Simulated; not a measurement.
**CsPbCl3 (model cell, started as cubic perovskite with Pb in the octahedra): following an unstable mode**

Aim: this structure of CsPbCl3 (model cell, started as cubic perovskite with Pb in the octahedra) is to be tested for unstable modes, and one is followed downhill.

Program: an electronic-structure code. Level of theory: DFT PBEsol, scalar-relativistic, plane waves, PAW. Results are calculated unless marked as measured.

Most raw output is cut from this account.

## 1. The structure

It takes space group Pm-3m (No. 221, cubic). Conventional cell: a = 5.626 Å, b = 5.626 Å, c = 5.626 Å, α = 90.00°, β = 90.00°, γ = 90.00°. Cs has 12 Cl at 3.98 Å nearest. Pb has 6 Cl at 2.81 Å nearest. Nearest to Cl lie 2 Pb at 2.81 Å and 4 Cs at 3.98 Å. Farther neighbours and most contacts between anions are not listed.

## 2. Phonons on a q mesh

The cell comes from relaxations at this level that are not shown. The mesh has a single point along some directions, so zone-edge points there are not solved. Linear response on a 1×1×1 q mesh gives force constants as far as a supercell of that size would.

input.yaml reads:

```yaml
crystal:
  lattice:
    - [5.6255042697, 0.0, 0.0]
    - [0.0, 5.6255042697, 0.0]
    - [0.0, 0.0, 5.6255042697]
  atoms:
    - { symbol: Cs, position: [0.0, 0.0, 0.0] }
    - { symbol: Pb, position: [0.5, 0.5, 0.5] }
    - { symbol: Cl, position: [0.5, 0.5, 0.0] }
    - { symbol: Cl, position: [0.5, 0.0, 0.5] }
    - { symbol: Cl, position: [0.0, 0.5, 0.5] }
kpoints:
  mp_grid: { grid: [4, 4, 4] }
hamiltonian:
  xc: pbesol
scf:
  occupations: { method: fixed }
output:
  eigenvalues: true
phonons:
  method: dfpt
  dielectric: true
  rigid_motions: translations
  qmesh: [1, 1, 1]
  temperatures: { t_max: 1000, t_step: 50 }
  qpath:
    path:
      - [[0.0, 0.0, 0.0], [0.0, 0.5, 0.0], [0.5, 0.5, 0.0], [0.0, 0.0, 0.0], [0.5, 0.5, 0.5], [0.0, 0.5, 0.0]]
      - [[0.5, 0.5, 0.5], [0.5, 0.5, 0.0]]
    npoints: 10
```

Run with:

```bash
> dft run input.yaml --threads 8 --pin off --max-ram 14336MiB --backend cpu --events-out ev --progress --plain --runs-dir out
```

Elapsed: 2 min, on 8 threads of AMD EPYC 7R43, shared host; peak memory 1.2 GiB.

This step gave:

| Property | Result |
| --- | --- |
| gap on the k-mesh | 1.844 eV |
| volume per atom | 35.61 Å³ |
| sum-rule residual before enforcement | 1.49e-4 eV/Å² |
| miss of the charge sum rule | 0.002409 e |
| estimated error of the dielectric tensor | 0.03831 |
| estimated error of the Born charges | 0.04937 e |
| point group | m-3m |
| highest optical mode at the zone centre (no LO-TO term) | 129.2 cm⁻¹ |
| lowest optical zone-centre mode | -26.35 cm⁻¹ |
| mean high-frequency dielectric constant | 4.025 |
| largest Born charge (third of the trace) | 3.950 e |
| top of the zone-centre spectrum with the field | 228.2 cm⁻¹ |
| lowest mode on the q mesh (acoustic modes at Γ apart) | -26.35 cm⁻¹ |
| highest frequency at a solved wavevector (no LO-TO term at Γ) | 129.2 cm⁻¹ |

Frequencies (cm⁻¹) solved at each irreducible wavevector; negative means imaginary. Frequencies by wavevector, by row:

| q in reciprocal lattice units | star | mode 1 | mode 2 | mode 3 | mode 4 | mode 13 | mode 14 | mode 15 |
| --- | --- | --- | --- | --- | --- | --- | --- | --- |
| 0 0 0 | 1 | -26.4 | -26.4 | -26.4 | -11.4 | 129.2 | 129.2 | 129.2 |

Symmetry leaves 1 wavevectors to solve. The lowest mode among them, the acoustic zeros apart, lies at Γ and is imaginary, 26.4i cm⁻¹, so the energy falls along it.

The log warns of the k mesh: “the force constants stand on the 4×4×4 k-mesh, whose period is 9.40 times the interband length at k = (-0.5000, -0.5000, -0.5000), direct gap 1.844 eV, under 14: take them and everything formed from them as unconverged”.

## 3. The mode frozen in, largest atomic shift 0 Å

The mode followed lies at Γ with frequency 26.3i cm⁻¹ and is 3-fold degenerate, the softest among the wavevectors solved. At small amplitude the distorted cell has space group no. 38 by a symmetry search on the positions. The undistorted cell that holds it gives the zero of energy on the same k mesh.

input.yaml, the sections that differ from step 2:

```yaml
scf:
  occupations: { method: gaussian, width: 0.02 }
output:
  forces: true
  stress: true
  eigenvalues: true
# crystal, kpoints, hamiltonian: as in step 2
# phonons: removed
```

Run time: 1.8 s. Hardware: 8 threads; peak memory 0.64 GiB.

This step gave:

```
pressure                         : -0.003665 GPa
energy from the undistorted cell : 0 meV/atom
```

At this level the gap is 1.84 eV on the k-mesh of the self-consistent run, which can miss the band edges.

## 4. The mode frozen in, largest atomic shift 0.22 Å

The atoms are moved along the unstable eigenvector, the largest shift by 0.22 Å, with the cell fixed.

input.yaml, the sections that differ from step 3:

```yaml
crystal:
  lattice:
    - [5.6255042697, 0.0, 0.0]
    - [0.0, 5.6255042697, 0.0]
    - [0.0, 0.0, 5.6255042697]
  atoms:
    - { symbol: Cs, position: [0.0, 0.021453054, 0.021453054] }
    - { symbol: Pb, position: [0.5, 0.4963118546, 0.4963118546] }
    - { symbol: Cl, position: [0.5, 0.4723467472, -0.0035663888] }
    - { symbol: Cl, position: [0.5, -0.0035663888, 0.4723467472] }
    - { symbol: Cl, position: [0.0, 0.4723467472, 0.4723467472] }
# kpoints, hamiltonian, scf, output: as in step 3
```

Elapsed: 3.4 s, on 8 threads; peak memory 0.59 GiB; 14 s of CPU time.

Numbers from this step:

```yaml
pressure: 0.04731 GPa
gap_on_the_k_mesh: 1.999 eV
energy_from_the_undistorted_cell: -0.948 meV/atom
```

The energy, extrapolated to zero smearing, is -0.95 meV/atom against the undistorted cell.

The run ends at a pressure of 0.05 GPa, with forces up to 0.023 eV/Å.

## 5. Energy along the mode, all amplitudes (two of the runs are shown above)

An imaginary frequency means negative curvature, so the energy should fall and then rise again as anharmonic terms take over.

Numbers from this step:

```
depth at the lowest point sampled  : 0.948 meV/atom
largest atomic shift at that point : 0.22 Å
```

Table of energy from the parent by largest atomic shift:

| largest atomic shift (Å) | energy from the parent (meV/atom) |
| --- | --- |
| 0.000 | 0 |
| 0.040 | -0.062 |
| 0.080 | -0.237 |
| 0.140 | -0.62 |
| 0.220 | -0.948 |
| 0.320 | 0.423 |
| 0.450 | 10.7 |

Displacement at unit largest shift by atom:

| atom | x (Å) | y (Å) | z (Å) | size |
| --- | --- | --- | --- | --- |
| Cs1 | 0.000 | 0.549 | 0.549 | 0.776 |
| Pb2 | 0.000 | -0.094 | -0.094 | 0.133 |
| Cl3 | 0.000 | -0.707 | -0.091 | 0.713 |
| Cl4 | 0.000 | -0.091 | -0.707 | 0.713 |
| Cl5 | 0.000 | -0.707 | -0.707 | 1.000 |

The lowest of the steps tried is at 0.22 Å, 0.948 meV/atom below the parent; the bottom of the well need not coincide with a step.

## 6. Relaxation from the frozen mode

Starting from the lowest point found, all atoms and the cell are let go, so that strain and other modes of the same symmetry can join in.

input.yaml: that of step 4 with these lines changed.

```diff
@@ -16,3 +16,3 @@
 scf:
-  occupations: { method: gaussian, width: 0.02 }
+  occupations: { method: fixed }
 output:
@@ -21 +21,6 @@
   eigenvalues: true
+relax:
+  adjacent_minimum: "off"
+  f_tol: 0.002
+  max_steps: 120
+  cell: { stress_tol: 0.03 }
```

It took 21 s on 8 threads; peak memory 0.68 GiB.

Step by step:

| step | energy less that of the first step (eV) | largest force component (eV/Å) | pressure (GPa) | volume (Å³) |
| --- | --- | --- | --- | --- |
| 1 | 0.0000 | 0.0161 | 0.05 | 178.03 |
| 2 | -0.0009 | 0.0092 | 0.02 | 178.33 |
| 3 | -0.0018 | 0.0082 | 0.00 | 178.74 |
| 4 | -0.0023 | 0.0087 | 0.00 | 178.86 |
| 5 | -0.0024 | 0.0043 | -0.01 | 178.98 |
| 6 | -0.0025 | 0.0011 | 0.00 | 178.98 |
| 7 | -0.0025 | 0.0008 | 0.00 | 179.01 |
| 8* | -0.0025 | 0.0008 | 0.00 | 179.01 |

Relaxation steps marked * repeat the geometry before them on a plane-wave basis chosen anew for their cell, so energy and pressure can jump there.

The run keeps the 4 symmetry operations that it works with, so distortions that break them were not tested.

| conventional cell, symmetrised | before | after | change |
| --- | --- | --- | --- |
| a (Å) | 5.626 | 5.633 | +0.1 % |
| b (Å) | 7.956 | 7.917 | -0.5 % |
| c (Å) | 7.956 | 8.027 | +0.9 % |
| volume (Å³/atom) | 35.61 | 35.80 | +0.5 % |

The atoms that moved most (Å, as changes of fractional coordinates times the final cell):

| atom | dx | dy | dz | length |
| --- | --- | --- | --- | --- |
| Cs1 | 0.000 | 0.061 | 0.061 | 0.086 |
| Cl4 | 0.000 | -0.024 | -0.052 | 0.058 |
| Cl3 | 0.000 | -0.052 | -0.024 | 0.058 |
| Cl5 | 0.000 | 0.037 | 0.037 | 0.052 |
| Pb2 | 0.000 | -0.020 | -0.020 | 0.029 |

The relaxed structure:

```xyz
5
Lattice="5.6329 0.0000 0.0000 0.0000 5.6374 0.0389 0.0000 0.0389 5.6374" Properties=species:S:1:pos:R:3 pbc="T T T"
Cs    0.0000    0.1824    0.1824
Pb    2.8165    2.7968    2.7968
Cl    2.8165    2.6102   -0.0261
Cl    2.8165   -0.0261    2.6102
Cl    0.0000    2.7177    2.7177
```

This step gave:

- pressure: -0.001144 GPa
- gap on the k-mesh: 2.008 eV
- volume per atom: 35.80 Å³

The distorted start has space group Amm2; the relaxation ends in Amm2.

## 7. Modes of the new phase

A relaxed structure may still be a saddle point, so its zone-centre modes are computed. The response to a homogeneous field gives the Born charges and the dielectric tensor, and its change with displacement the Raman tensors.

input.yaml reads:

```yaml
crystal:
  lattice:
    - [5.6329387779, 0.0, 0.0]
    - [0.0, 5.6373580178, 0.0388888131]
    - [0.0, 0.0388888131, 5.6373580178]
  atoms:
    - { symbol: Cs, position: [0.0, 0.0321277657, 0.0321277657] }
    - { symbol: Pb, position: [0.5, 0.4927230595, 0.4927230595] }
    - { symbol: Cl, position: [0.5, 0.4630724888, -0.0078220754] }
    - { symbol: Cl, position: [0.5, -0.0078220754, 0.4630724888] }
    - { symbol: Cl, position: [0.0, 0.4787907757, 0.4787907757] }
kpoints:
  mp_grid: { grid: [4, 4, 4] }
hamiltonian:
  xc: pbesol
scf:
  occupations: { method: fixed }
output:
  eigenvalues: true
phonons:
  method: dfpt
  dielectric: true
  rigid_motions: translations
  raman: true
```

Elapsed: 10 min, on 8 threads; peak memory 4 GiB; 72 min of CPU time.

Numbers from this step:

| Quantity | Value |
| --- | --- |
| sum-rule residual before enforcement | 8.89e-5 eV/Å² |
| miss of the charge sum rule | 0.003886 e |
| estimated error of the dielectric tensor | 0.03146 |
| estimated error of the Born charges | 0.1134 e |
| point group | mm2 |
| highest optical mode at the zone centre (no LO-TO term) | 128.9 cm⁻¹ |
| lowest optical zone-centre mode | -18.13 cm⁻¹ |
| mean high-frequency dielectric constant | 3.963 |
| largest Born charge (third of the trace) | 3.925 e |
| top of the zone-centre spectrum with the field | 225.5 cm⁻¹ |

Without the LO-TO term. Patterns of degenerate modes are one choice out of their space. The modes at Γ (shares of kinetic energy by element, %) (negative means imaginary):

| mode | frequency (cm⁻¹) | symmetry | Cs % | Pb % | Cl % |
| --- | --- | --- | --- | --- | --- |
| 1 | -18.1 | B2 | 37 | 2 | 60 |
| 2 | 0.0 | acoustic | 30 | 46 | 24 |
| 3 | 0.0 | acoustic | 30 | 46 | 24 |
| 4 | 0.0 | acoustic | 30 | 46 | 24 |
| 5 | 24.7 | B1 | 65 | 10 | 25 |
| 6 | 27.2 | B2 | 23 | 5 | 72 |
| 7 | 30.3 | A1 | 58 | 15 | 27 |
| 8 | 33.3 | A2 | 0 | 0 | 100 |
| 9 | 49.2 | B2 | 10 | 33 | 57 |
| 10 | 50.2 | A1 | 12 | 7 | 81 |
| 11 | 51.4 | B1 | 5 | 31 | 64 |
| 12 | 59.8 | A1 | 0 | 22 | 78 |
| 13 | 120.3 | B2 | 0 | 13 | 87 |
| 14 | 126.0 | B1 | 0 | 12 | 88 |
| 15 | 128.9 | A1 | 0 | 10 | 90 |

Displacements in mode 1 (-18.1 cm⁻¹), the largest set to 1:
```
Cs1  0.00  0.41 -0.41
Pb2  0.00 -0.08  0.08
Cl3  0.00  0.05  0.09
Cl4  0.00 -0.09 -0.05
Cl5  0.00 -1.00  1.00
```

Displacements in mode 15 (128.9 cm⁻¹), the largest set to 1:
```
Cs1  0.00 -0.01 -0.01
Pb2  0.00 -0.14 -0.14
Cl3  0.00 -0.13  1.00
Cl4  0.00  1.00 -0.13
Cl5  0.00 -0.04 -0.04
```

High-frequency dielectric tensor, which the program warns is not settled by the k meshes in reach. Tensor:

|  | x | y | z |
| --- | --- | --- | --- |
| x | 3.985 | 0 | 0 |
| y | 0 | 3.953 | -0.007 |
| z | 0 | -0.007 | 3.953 |

Optical modes at the zone centre, without and with the macroscopic field of the longitudinal modes; each column is sorted by frequency, so a row need not hold one and the same mode. Modes with and without the field, by row:

| rank among optical modes | no field (cm⁻¹) | q along (1, 0, 0) (cm⁻¹) | q along (0, 1, 0) (cm⁻¹) |
| --- | --- | --- | --- |
| 1 | -18.1 | -18.1 | -11.7 |
| 2 | 24.7 | 27.2 | 24.7 |
| 3 | 27.2 | 30.3 | 27.7 |
| 4 | 30.3 | 32.8 | 33.1 |
| 5 | 33.3 | 33.3 | 33.3 |
| 6 | 49.2 | 49.2 | 49.9 |
| 7 | 50.2 | 50.2 | 50.3 |
| 8 | 51.4 | 56.8 | 51.4 |
| 9 | 59.8 | 59.8 | 65.2 |
| 10 | 120.3 | 120.3 | 124.8 |
| 11 | 126 | 128.9 | 126 |
| 12 | 128.9 | 225.5 | 223.9 |

Born charge (rows field, columns displacement) (e), principal values of the symmetric part by kind of site:

| atom | atoms with these values | low | middle | high | mean |
| --- | --- | --- | --- | --- | --- |
| Cs1 | 1 | 1.28 | 1.29 | 1.34 | 1.30 |
| Pb2 | 1 | 3.89 | 3.93 | 3.95 | 3.92 |
| Cl3 | 2 | -3.76 | -0.75 | -0.72 | -1.74 |
| Cl5 | 1 | -3.78 | -0.74 | -0.71 | -1.75 |

In full for Pb2:

```
3.93 0.00 0.00
0.00 3.92 0.03
0.00 0.03 3.92
```

Transverse modes; imaginary modes are left out. Lines of the infrared spectrum (strongest = 100):

| position (cm⁻¹) | relative intensity |
| --- | --- |
| 25 | 6.0 |
| 27 | 1.1 |
| 30 | 3.6 |
| 33 | 0.0 |
| 49 | 2.3 |
| 50 | 0.1 |
| 51 | 5.0 |
| 60 | 13 |
| 120 | 100 |
| 126 | 99 |
| 129 | 91 |

Activity x (w_L - w)^4 (n + 1)/w, 532 nm, 300 K; imaginary modes are left out; the log calls the Raman tensors unconverged in the k mesh, so the heights are rough; the tensors are static ones, while 532 nm light lies above the computed direct gap, where resonance would change the heights; modes without the macroscopic field alone. Lines of the Raman spectrum (strongest = 100):

| position (cm⁻¹) | relative intensity |
| --- | --- |
| 25 | 0.2 |
| 27 | 100 |
| 30 | 49 |
| 33 | 16 |
| 49 | 35 |
| 50 | 67 |
| 51 | 3.4 |
| 60 | 88 |
| 120 | 0.0 |
| 126 | 0.0 |
| 129 | 10 |

Before it was imposed, the acoustic sum rule was missed by 8.9e-5 eV/Å² and the charge sum rule by 0.0039 e. Small misses are needed for a sound result but don't prove that mesh and cutoff are converged. The lowest optical mode is imaginary, 18.1i cm⁻¹, so the energy falls along it.

The log warns of the k mesh: “the force constants stand on the 4×4×4 k-mesh, whose period is 9.53 times the interband length at k = (-0.5000, -0.5000, -0.5000), direct gap 2.008 eV, under 14: take them and everything formed from them as unconverged”.

## 8. Results

```json
{"unstable mode of the parent": "q = (0, 0, 0), 26i cm⁻¹", "depth at the lowest point sampled": "0.948 meV/atom", "largest atomic shift at that point": "0.22 Å", "space group reached (within 0.01 Å)": "Amm2", "energy gained over the parent (first relaxation, on the mesh of the frozen mode)": "1.45 meV/atom", "volume per atom, phase reached": "35.8 Å³", "gap on the k-mesh, phase reached": "2.01 eV", "lowest optical zone-centre mode, phase reached": "-18.1 cm⁻¹", "highest optical mode at the zone centre (no LO-TO term), phase reached": "129 cm⁻¹"}
```

In words: Along this mode the structure falls into Amm2, 1.45 meV/atom below the parent. At the parent's cell the well is 0.948 meV/atom deep on the steps tried, with its lowest point at a shift of 0.22 Å. Relaxing atoms and cell changes the gain by +0.50 meV/atom against the lowest step (energies at zero smearing). The new phase still has an imaginary mode at the zone centre of its cell, so it is a saddle point on the way to a lower structure. How so shallow a well moves with the k mesh was not tested. Of the 5 patterns followed to their end from this parent, this one ends 0.106 meV/atom above the lowest, P4mm. Another end point lies within 1 meV/atom; how such a difference moves with mesh and cutoff was not tested. Each path keeps the symmetry of its pattern, so a lower phase may lie along a pattern not tried. With the field response the log warns that the k mesh is coarse for the force constants too, so the frequencies may not be converged. The q mesh is too sparse to interpolate, so only the solved wavevectors are given. In at least one run the field response is not settled by the k meshes in reach, so its dielectric tensor, Born charges and longitudinal modes are rough. The program warns that the Raman tensors are not converged in the k mesh, so the intensities are rough. Spin-orbit coupling is left out, which can matter for the heavy elements here. The starting cell was built on a prototype and not taken from a measurement, so the phase need not exist.

[Logs are printed without paths, hosts, clocks, repeated set-up lines and the standing remarks that a program may print on its own settings, such as how far it seeks lower states.]

[Hosts, paths, dates, database ids (printed as entryN), source tags and the programs' standing remarks are cut or masked in the printed files.]
